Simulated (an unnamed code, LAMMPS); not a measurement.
# A ladder of settings on glassy 48SiO2-22Al2O3-15ZnO-15BaO (mol %) (126 atoms), part 3 of 3

Aim: see how far forces, energy, pressure and gap of glassy 48SiO2-22Al2O3-15ZnO-15BaO (mol %) (126 atoms) move when the settings change, and what each change costs. A setting counts as converged where the r.m.s. difference of forces stays under 1 % of the r.m.s. force.

unnamed code; Kohn-Sham DFT, PBE, PAW (set soft_2), plane waves.

The cell: 19 Si, 18 Al, 6 Zn, 6 Ba and 77 O. The quench rate of 10 K/ps is many orders above laboratory rates. The network of bonds at the start is that of the classical potential that made the cell. Only the Γ point is sampled in the main run, in a cell whose shortest periodic width is 12 Å. The levels lack spin–orbit coupling.

So far. Step 6 (Support functions low): Forces differ from the reference by 0.90 meV/Å r.m.s., 0.11 % of their size, well within a tolerance of 1 %; the energy by -4.9 meV/atom. It took 4.7 min and 17 cycles; the reference's time can't be set against it, since the two runs asked for unlike analyses. Step 7 (K-mesh 2×2×2): Forces differ from the reference by 1.9 meV/Å r.m.s., 0.23 % of their size, well within a tolerance of 1 %; the energy by -0.55 meV/atom.

### Step 8. Functional LDA

LDA has no gradient correction and tends to overbind.

This step: Kohn-Sham DFT, LDA, PAW (set soft_2), plane waves (unnamed code).

File input.yaml:

```yaml
crystal:
  lattice:
    - [11.81727, 0.0, 0.0]
    - [0.0, 11.81727, 0.0]
    - [0.0, 0.0, 11.81727]
  atoms:
    [... the 126 atom lines of step 3 ...]
kpoints:
  mp_grid: { grid: [1, 1, 1] }
hamiltonian:
  xc: lda
scf:
  occupations: { method: fermi_dirac, width: 0.025 }
output:
  forces: true
  stress: true
  populations: true
  dos:
    method: { smearing: { sigma: 0.15 } }
    de: 0.1
    projected: { site_lists: { Al: [Al], Ba: [Ba], O: [O], Si: [Si], Zn: [Zn] } }
  eigenvalues: true
```

On the command line:

```bash
$ dft run input.yaml --threads 8 --pin off --max-ram 15872MiB --backend cpu --events-out ev --progress --plain --runs-dir out
```

Numbers of over 12 decimals in the logs are rounded to 6 here.

Output:

```text
[...]
Crystal: 126 atoms, lattice volume = 1650.257 Å³
Basis set: ecut = 420 eV, 32231 PW (Γ)
Bands: 488, of which v1, the nominal top of the filled ones, is band 362 counted from 1 (361 counted from 0)
Symmetry: 1 space group operations
[...]
k-points: 1
[...]
SCF iter   1: F=—  HF=-117860.105921 eV  |F-HF|=—  |Δ(HF+E_count)|=         —  Δρ=1.40e-2  dr2=3.02e0  ethr=1.77e-3  ⟨swp⟩=6.0  Hψ=2175  notcnv=0  defer=103
[...]
SCF iter   9: F=—  HF=-117859.207947 eV  |F-HF|=—  |Δ(HF+E_count)|=   2.79e-7  Δρ=5.42e-6  dr2=4.63e-7  ethr=5.73e-10  ⟨swp⟩=2.0  Hψ=724  notcnv=0  defer=120
SCF iter  10: F=-117859.207947 eV  HF=-117859.207947 eV  |F-HF|=1.22e-8  |Δ(HF+E_count)|=   4.76e-8  Δρ=2.06e-6  dr2=8.22e-8  ethr=1.38e-11  ⟨swp⟩=19.0  Hψ=3616  notcnv=0
SCF 1 converged in 10 iterations: F = -117859.207947 eV  dr2 = 8.22e-8
[...]
SCF converged after 10 iterations
Free energy (F): -117859.207947 eV
[...]
Internal energy: -117859.207947 eV  (E = F + TS)
E sigma→0 (E₀):  -117859.207947 eV
Fermi energy:    6.338907 eV
[...]
Σ components = -117859.207947   (vs F -117859.207947, Δ=0.00e0)
--- Forces (eV/Å), atoms counted from 1 ---
  atom   1  Si     0.36989689     0.41414506     1.48087096
  atom   2  Si     0.04206853     0.04752780    -0.64888547
  atom   3  Si    -0.86401237     1.01662995    -0.10667603
  atom   4  Si     0.37201553     0.11570606    -0.34218000
[...]
atom 126  O     -0.90306156     1.32428758     0.16501472
  max |Σ_I F_I| component: 2.22e-4 eV/Å
--- Stress (GPa, compression-positive) ---
       -0.187288       0.160586       0.095335
        0.160586       0.779813      -0.189032
        0.095336      -0.189032      -0.769450
  P = ⅓ Tr σ = -0.0590 GPa (-0.590 kbar)
--- Band table (eV) ---
[...]
--- Löwdin populations: 126 sites ---
  site symbol       q [e]
     0     Si      2.3051
     1     Si      2.3376
     2     Si      2.3215
[...]
125      O      6.8102
  spilling = 0.011622 (of n_electrons = 724.000000)
```

The job ended after 37 s (8 threads of Arm Neoverse N1, shared host; peak memory 2.4 GiB; 4.6 min of CPU time).

Forces differ from the reference by 151 meV/Å r.m.s., 18 % of their size; the pressure by -8.0 GPa and the gap by -0.16 eV.

### Step 9. Dispersion D3(BJ)

Semilocal functionals miss long-range dispersion, so a term for it is added. Such a term doesn't depend on the density, so the levels stay.

This step: Kohn-Sham DFT, PBE+D3(BJ), PAW (set soft_2), plane waves (unnamed code).

input.yaml: that of step 8 with these lines changed.

```diff
@@ -10,3 +10,4 @@
 hamiltonian:
-  xc: lda
+  xc: pbe
+  dispersion: d3bj
 scf:
@@ -18,3 +19,3 @@
   dos:
-    method: { smearing: { sigma: 0.15 } }
+    method: { smearing: { sigma: 0.1 } }
     de: 0.1
```

Output:

```text
[...]
Crystal: 126 atoms, lattice volume = 1650.257 Å³
Basis set: ecut = 420 eV, 32231 PW (Γ), exchange–correlation on 160×160×160 points (8 copies of the dense FFT grid, shifted against one another)
Bands: 488, of which v1, the nominal top of the filled ones, is band 362 counted from 1 (361 counted from 0)
Symmetry: 1 space group operations
[...]
k-points: 1
[...]
SCF iter   1: F=—  HF=-121224.753352 eV  |F-HF|=—  |Δ(HF+E_count)|=         —  Δρ=2.00e-3  dr2=1.11e-1  ethr=1.77e-3  ⟨swp⟩=6.0  Hψ=2164  notcnv=0  defer=101
[...]
SCF iter   9: F=—  HF=-121224.748045 eV  |F-HF|=—  |Δ(HF+E_count)|=   5.70e-7  Δρ=2.92e-6  dr2=1.42e-7  ethr=2.25e-10  ⟨swp⟩=2.0  Hψ=663  notcnv=0  defer=120
SCF iter  10: F=-121224.748046 eV  HF=-121224.748046 eV  |F-HF|=1.18e-8  |Δ(HF+E_count)|=   7.96e-8  Δρ=1.87e-6  dr2=5.13e-8  ethr=1.38e-11  ⟨swp⟩=19.0  Hψ=3626  notcnv=0
SCF 1 converged in 10 iterations: F = -121224.748046 eV  dr2 = 5.13e-8
[...]
SCF converged after 10 iterations
Free energy (F): -121224.748046 eV
[...]
Internal energy: -121224.748046 eV  (E = F + TS)
E sigma→0 (E₀):  -121224.748046 eV
Fermi energy:    6.818657 eV
[...]
Σ components = -121224.748046   (vs F -121224.748046, Δ=0.00e0)
--- Forces (eV/Å), atoms counted from 1 ---
  atom   1  Si     0.38062315     0.37410926     1.45533254
  atom   2  Si     0.08085803     0.06251738    -0.64983993
  atom   3  Si    -0.88260291     1.01377490    -0.14121448
  atom   4  Si     0.35396149     0.15521657    -0.26540241
[...]
atom 126  O     -1.27779930     1.74259559    -0.02044766
  max |Σ_I F_I| component: 2.07e-4 eV/Å
--- Stress (GPa, compression-positive) ---
        5.580250       0.114284       0.113681
        0.114281       6.675994      -0.342851
        0.113688      -0.342858       5.025626
  P = ⅓ Tr σ = 5.7606 GPa (57.606 kbar)
--- Band table (eV) ---
[...]
--- Löwdin populations: 126 sites ---
  site symbol       q [e]
     0     Si      2.2639
     1     Si      2.2950
     2     Si      2.2773
[...]
125      O      6.8369
  spilling = 0.011256 (of n_electrons = 724.000000)
```

Wall time 37 s (8 threads); peak memory 2.6 GiB; 4.7 min of CPU time.

Forces differ from the reference by 8.1 meV/Å r.m.s., 1.00 % of their size; the pressure by -2.1 GPa.

### Step 10. Cost against change

Each row is set against the plane-wave reference (Kohn-Sham DFT, PBE, PAW (set soft_2), plane waves; r.m.s. force component 0.816 eV/Å). Energies are set beside the reference only for runs with its functional, potentials and electron count. The program adds a Pulay correction for the finite basis to its stress, so pressure follows the cutoff otherwise than in a code without one. Times are for 8 threads of Arm Neoverse N1, shared host. The reference's time includes grids, which some other runs skip.

```csv
run,"Δ force, r.m.s. (meV/Å)",share of r.m.s. force (%),Δ energy (meV/atom),Δ pressure (GPa),Δ gap (eV),cycles,time,host memory (GiB)
reference,-,-,-,-,-,10,2 min,2.5
functional HSE06,154,18.9,-,-4.52,1.67,17,20 min,6.8
cutoff 500 eV,0.776,0.0952,-3.33,0.0132,0.0012,10,57 s,3.2
support functions low,0.904,0.111,-4.89,0.0081,5.0e-4,17,4.7 min,4.6
k-mesh 2×2×2,1.90,0.233,-0.547,0.0064,0.0021,10,8 min,12
functional LDA,151,18.5,-,-7.97,-0.157,10,37 s,2.4
dispersion D3(BJ),8.12,0.995,-,-2.15,0,10,37 s,2.6
```

### Step 11. What the reference run shows

With the settings judged, the reference run is read for its physics.

Length of the force by element:

| element | coordination | atoms | mean length of the force (eV/Å) | spread | least | most |
| --- | --- | --- | --- | --- | --- | --- |
| Al | all | 18 | 0.887 | 0.371 | 0.222 | 1.58 |
| Ba | all | 6 | 0.410 | 0.153 | 0.165 | 0.602 |
| O | all | 77 | 1.37 | 0.581 | 0.120 | 2.88 |
| Si | all | 19 | 1.55 | 0.587 | 0.483 | 2.78 |
| Zn | all | 6 | 1.21 | 0.492 | 0.419 | 2.03 |

Löwdin charges by element (they lack the spilled electrons, 0.065 e an atom on average):

```
element  coordination  atoms  mean charge (e)  spread  least    most
     Al           all     18             1.30    0.04   1.23    1.36
     Ba           all      6             1.90  0.0227   1.88    1.95
      O           all     77           -0.887  0.0692  -1.10  -0.777
     Si           all     19             1.71   0.028   1.67    1.78
     Zn           all      6             1.52  0.0183   1.50    1.55
```

States in the cell by windows of 1 eV, zero at the Fermi level; the larger projections on atomic orbitals stand beside the total:

```csv
from (eV),to (eV),total,O p,Zn d
-10,-9,14.2,9.9,0.3
-9,-8,32.8,23.7,1.4
-8,-7,59.3,36.4,13.1
-7,-6,79.6,44.4,25.2
-6,-5,72.7,53.9,9.7
-5,-4,85.5,73.8,4.3
-4,-3,91.2,83.3,2.7
-3,-2,60.7,55.8,2.2
-2,-1,11.2,10.3,0.5
-1,1,0.0,0.0,0.0
1,2,2.0,0.1,0.0
2,3,5.6,0.5,0.0
3,4,30.2,2.1,0.0
4,5,36.8,2.5,0.0
```

Between -26 and -10 eV lie 205 more states.

The levels nearest the highest filled one (over half full), pooled over k-points and spins:

| level less the highest filled one (eV) | occupation |
| --- | --- |
| -0.350 | 2 |
| -0.212 | 2 |
| -0.191 | 2 |
| -0.151 | 2 |
| -0.0312 | 2 |
| 0 | 2 |
| 3.42 | 0 |
| 4.34 | 0 |
| 4.56 | 0 |
| 4.69 | 0 |
| 4.72 | 0 |
| 4.78 | 0 |

Electrostatic potential energy in the ab plane at fractional z = 0.181, with atoms of Si and Al and Zn and Ba and O within 0.2 Å of it. With pseudopotentials it is smooth inside the atoms' cores, unlike the true potential.

Values in eV, 13 rows by 16 columns, each cell a mean:
```
-28   2  10  10  -3   3  11  11  11  10   9   9   8   2  -9 -27
  3   7   7   6   8  10  11   9   8   9   2   6   0  -7 -10   4
  9   5 -11 -20  -6   7   5 -19  -2   5   4   8   4   6  10  11
  9   2 -26 -35 -20   5   7  -9   3   7  11  11  10  10   8   7
  3   7  -5 -14  -2   8   8  -7 -17   2  11  11  11   8  -2 -11
 10  11   9   7   8  -1  -5 -16 -28  -2  10  10   9   5   4   5
 11  11  11  10   7 -18 -21   6   5   7   5  -1  -6   1  10  11
  8   6   4   2   8   7   8   8   8  11   9  -3  -7   3  10  11
 -3 -26 -10   7  10   9   7   5   6   9  10   2 -28  -2  10   9
 -1 -20  -6   9  10  10   8   7   7   9  11   7 -16  -7   4   8
 10   9  10  11  10  10  10  10  10  10  10   6  -8  -4  -5   6
  8  10  11  10   9  10  10  11  10   8  -1 -27  -9  -3 -15 -24
-19   3  10   9 -15  -5   9  10   9   6   1 -10   5   9   2 -23
```
Columns run along a (11.8 Å; values clipped at the 3rd and 97th percentile), rows up along b (11.8 Å). Atoms in or near the plane, at fractional coordinates: Si at (0.99, 0.98), Al at (0.82, 0.18), Zn at (0.51, 0.59), Ba at (0.20, 0.73), O at (0.78, 0.31), O at (0.37, 0.51), O at (0.71, 0.08).

Valence density in the ab plane at fractional z = 0.181, with atoms of Si and Al and Zn and Ba and O within 0.2 Å of it. It is the smooth field of the valence electrons, not physical close to the nuclei.

Ten steps, logarithmic in the rise over the least value, from '0' (0 e/Å³) to '9' (20 e/Å³), each cell a mean:
```
011100014553100011100000000123321
111100001221000000000110001355432
111000000000000000012332112355421
000000110000011221123443111233210
000013333100124553112332100011000
000134444310135653211110000000000
211134334310123432100000000001122
421124444210001222100000000001244
421012222100001366410000000011345
210000000011222599621000001111223
000000000125553466422110012332111
000000000146764222223321123432100
000001111135653100123321112221000
000013332112221000011111111110000
001123432100000000000001233210000
111122221000000000000002566420000
122111100000000000000002577520000
112211100000000000000001355320000
011122100000000000000000121100000
000111100000000000000011110001221
200000000000000000000134431123554
310000001111000001001357752124675
210000013442100122111256641012454
111000024664210122111123310011222
```
Columns run along a (11.8 Å), rows up along b (11.8 Å). Atoms in or near the plane, at fractional coordinates: Si at (0.99, 0.98), Al at (0.82, 0.18), Zn at (0.51, 0.59), Ba at (0.20, 0.73), O at (0.78, 0.31), O at (0.37, 0.51), O at (0.71, 0.08).

Mean Löwdin charges: Al +1.30, Ba +1.90, O -0.89, Si +1.71, Zn +1.52 e (they miss 1.1 % of the electrons, so they add up to more than the cell's charge).

### Step 12. Local order

These statistics describe the geometry on which the runs were made.

Density 3.49 g/cm³, 13.10 Å³ an atom.

Pair distribution functions g(r), in bins of 0.2 Å:

| r (Å) | total | O-O | O-Si | O-Al | O-Ba | O-Zn | Si-Si |
| --- | --- | --- | --- | --- | --- | --- | --- |
| 1.50 | 0.88 | 0.00 | 4.76 | 0.00 | 0.00 | 0.00 | 0.00 |
| 1.70 | 3.23 | 0.00 | 8.35 | 9.62 | 0.00 | 0.00 | 0.00 |
| 1.90 | 0.60 | 0.00 | 0.00 | 1.39 | 0.00 | 6.08 | 0.00 |
| 2.10 | 0.18 | 0.00 | 0.00 | 0.23 | 0.00 | 2.35 | 0.00 |
| 2.30 | 0.05 | 0.00 | 0.00 | 0.00 | 0.00 | 0.79 | 0.00 |
| 2.50 | 0.59 | 1.54 | 0.00 | 0.00 | 0.00 | 0.00 | 0.00 |
| 2.70 | 1.49 | 3.45 | 0.00 | 0.20 | 1.17 | 0.21 | 0.00 |
| 2.90 | 1.31 | 2.15 | 0.11 | 0.62 | 3.94 | 0.16 | 0.00 |
| 3.10 | 1.23 | 1.29 | 0.19 | 0.68 | 1.33 | 0.42 | 4.18 |
| 3.30 | 0.93 | 0.70 | 1.02 | 0.74 | 1.56 | 1.04 | 0.68 |
| 3.50 | 0.95 | 0.72 | 1.12 | 1.27 | 0.58 | 0.80 | 0.00 |
| 3.70 | 0.82 | 0.32 | 1.17 | 1.21 | 0.72 | 1.03 | 0.00 |
| 3.90 | 1.06 | 0.53 | 1.48 | 1.40 | 1.41 | 1.50 | 1.41 |
| 4.10 | 1.02 | 0.58 | 1.81 | 1.19 | 0.77 | 1.35 | 1.52 |
| 4.30 | 1.21 | 0.66 | 1.88 | 2.08 | 1.00 | 1.07 | 1.18 |
| 4.50 | 1.00 | 0.80 | 1.02 | 1.39 | 0.99 | 1.49 | 0.90 |
| 4.70 | 0.97 | 1.42 | 0.69 | 0.37 | 0.96 | 1.09 | 0.64 |
| 4.90 | 0.95 | 1.34 | 0.52 | 0.65 | 1.34 | 0.47 | 1.21 |
| 5.10 | 1.01 | 1.45 | 0.45 | 0.60 | 1.91 | 0.54 | 1.27 |
| 5.30 | 1.06 | 1.38 | 0.72 | 0.64 | 1.27 | 0.86 | 1.54 |
| 5.50 | 0.97 | 1.10 | 0.83 | 0.84 | 0.89 | 1.12 | 0.84 |
| 5.70 | 1.01 | 1.01 | 1.08 | 1.01 | 0.70 | 0.78 | 1.67 |

Local excerpt of 10 atoms (numbers count through the whole input) about O121, picked at random; x, y, z are measured from there.

```
atom      x      y      z  distance (Å)  Löwdin charge (e)     Fx     Fy  Fz (eV/Å)
O121   0.00   0.00   0.00          0.00              -0.97   0.41   0.79       0.55
Al29  -0.36  -0.80  -1.48          1.72               1.28  -0.30  -0.09      -0.46
Al37  -0.26  -0.34   1.68          1.74               1.26  -0.48   0.81       0.34
Ba48  -1.58   2.16  -0.26          2.69               1.95  -0.30  -0.06      -0.11
O119   1.16   0.39   2.43          2.72              -0.87   0.30  -2.12      -1.05
O124  -0.41  -2.52  -1.07          2.77              -0.87   0.12   0.01      -0.02
 O89   0.91  -0.37  -2.60          2.78              -0.96   0.03  -0.21       0.08
 O52  -1.87  -0.31  -2.08          2.82              -0.92   0.36   0.33       0.52
 O75   0.10  -2.03   2.03          2.87              -0.85  -0.86   1.07       0.05
 O66  -1.61   0.71   2.30          2.89              -0.87  -0.03  -0.70      -1.01
```

### Step 13. What came out

```
free energy per atom                             : -961.9307 eV/atom
pressure                                         : 7.908 GPa
r.m.s. force component                           : 0.8156 eV/Å
gap (highest filled to lowest empty level) : 3.415 eV
wall time of the 7 DFT runs                      : 37 min
```

In words: Tightening the reference moves its forces by 0.095 % with a cutoff of 500 eV and 0.23 % with the k-mesh 2×2×2, within the tolerance. Of the other numerical variants, support functions low (0.11 %) stays within 1 % of the reference. Among the changes of functional, dispersion, potentials or spin set against this reference, functional HSE06 moves the forces most, by 154 meV/Å r.m.s. (19 %). At 126 atoms the run with support functions low takes roughly 2.3 times the time of plane waves (whose run also made extra analyses, so the like-for-like ratio is larger), in 17 SCF cycles against 10. Differences between support functions and plane waves include what basis error the plane-wave run still has. The gap changes by +1.67 eV with HSE06.

Filled and empty levels are parted by 3.42 eV (at Γ alone); a semilocal functional tends to put such gaps too low. In a disordered cell it changes from sample to sample, and tail or defect levels can set it.

**Limits.** The geometry was minimised with a classical potential after classical dynamics and isn't relaxed at this level: its force components are 0.82 eV/Å r.m.s. The pressure of 7.9 GPa belongs to a cell and atoms that aren't relaxed at this level.

[Logs are printed without paths, hosts, clocks, repeated set-up lines and the standing remarks that a program may print on its own settings, such as how far it seeks lower states.]

[Hosts, paths, dates, database ids (printed as entryN), source tags and the programs' standing remarks are cut or masked in the printed files.]
